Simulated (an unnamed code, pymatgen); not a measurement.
# From a powder pattern to the unit cell

The list is the powder pattern of one crystalline phase, taken with neutrons of λ = 1.1545 Å (absorption by B left out). Its formula is LaB3.

Calculated pattern (pymatgen): kinematic powder neutron diffraction, constant wavelength, bound coherent scattering lengths of natural elements, Lorentz factor 1/(sin² θ cos θ), nuclear scattering alone, isotropic B of 1.14 Å² (La) and 1.85 Å² (B). Listed are lines of intensity 0.1 or more between 2° and 80°.

| 2θ (°) | I |
| --- | --- |
| 17.070 | 3.8 |
| 24.231 | 3.9 |
| 29.791 | 100.0 |
| 34.533 | 54.0 |
| 38.763 | 3.2 |
| 42.634 | 2.7 |
| 49.640 | 46.0 |
| 52.876 | 2.3 |
| 55.980 | 1.7 |
| 58.973 | 59.6 |
| 61.876 | 17.5 |
| 64.701 | 1.3 |
| 67.463 | 2.5 |
| 72.832 | 8.5 |
| 75.456 | 2.1 |
| 78.049 | 1.5 |

**Task.** Index the lines, give the cell and say what the absences tell of the space group.

Take 1/d² = (2 sin θ/λ)² for each line. The values are whole multiples N of one number, 0.066100 Å⁻², so the metric is cubic with N = h² + k² + l².

| 2θ (°) | 1/d² (Å⁻²) | N | hkl | a = d√N (Å) |
| --- | --- | --- | --- | --- |
| 17.070 | 0.06610 | 1 | 100 | 3.8895 |
| 24.231 | 0.13220 | 2 | 110 | 3.8896 |
| 29.791 | 0.19830 | 3 | 111 | 3.8895 |
| 34.533 | 0.26439 | 4 | 200 | 3.8896 |
| 38.763 | 0.33050 | 5 | 210 | 3.8895 |
| 42.634 | 0.39659 | 6 | 211 | 3.8896 |
| 49.640 | 0.52880 | 8 | 220 | 3.8895 |
| 52.876 | 0.59489 | 9 | 221, 300 | 3.8896 |
| 55.980 | 0.66101 | 10 | 310 | 3.8895 |
| 58.973 | 0.72709 | 11 | 311 | 3.8896 |
| 61.876 | 0.79320 | 12 | 222 | 3.8895 |
| 64.701 | 0.85929 | 13 | 320 | 3.8896 |
| 67.463 | 0.92540 | 14 | 321 | 3.8895 |
| 72.832 | 1.05761 | 16 | 400 | 3.8895 |
| 75.456 | 1.12371 | 17 | 322, 410 | 3.8895 |
| 78.049 | 1.18980 | 18 | 411, 330 | 3.8895 |

Cell: a = 3.8896 Å; volume 58.8 Å³.

In the true structure no condition holds for general hkl: the lattice is primitive. The space group sets no further condition on zones or rows. Absences alone leave P23, Pm-3, P432, P-43m and Pm-3m; intensities must choose among them.

In the model, 1 formula unit of LaB3 fills the cell, 14.7 Å³ a site, density 4.84 g/cm³.

The structure behind the pattern is LaB₃ in Pm-3m (no. 221):

| site | atom | x | y | z |
| --- | --- | --- | --- | --- |
| 1a | La | 0 | 0 | 0 |
| 3c | B | 1/2 | 0 | 1/2 |

A made-up structure: cell and coordinates come from a PBE relaxation of a made-up starting structure.

Wall times of the underlying runs (LaB3), all on 4 threads of Arm Neoverse V1, shared host:

| program | run | level | atoms | k-mesh | cutoff | wall time |
| --- | --- | --- | --- | --- | --- | --- |
| pymatgen | neutron powder pattern | – | – | – | – | 1.4 s |
| unnamed code | cell relaxation | PBE | 4 | 7×7×7 | 420 eV | 3.3 s |

[A formula made up here can match a known compound.]
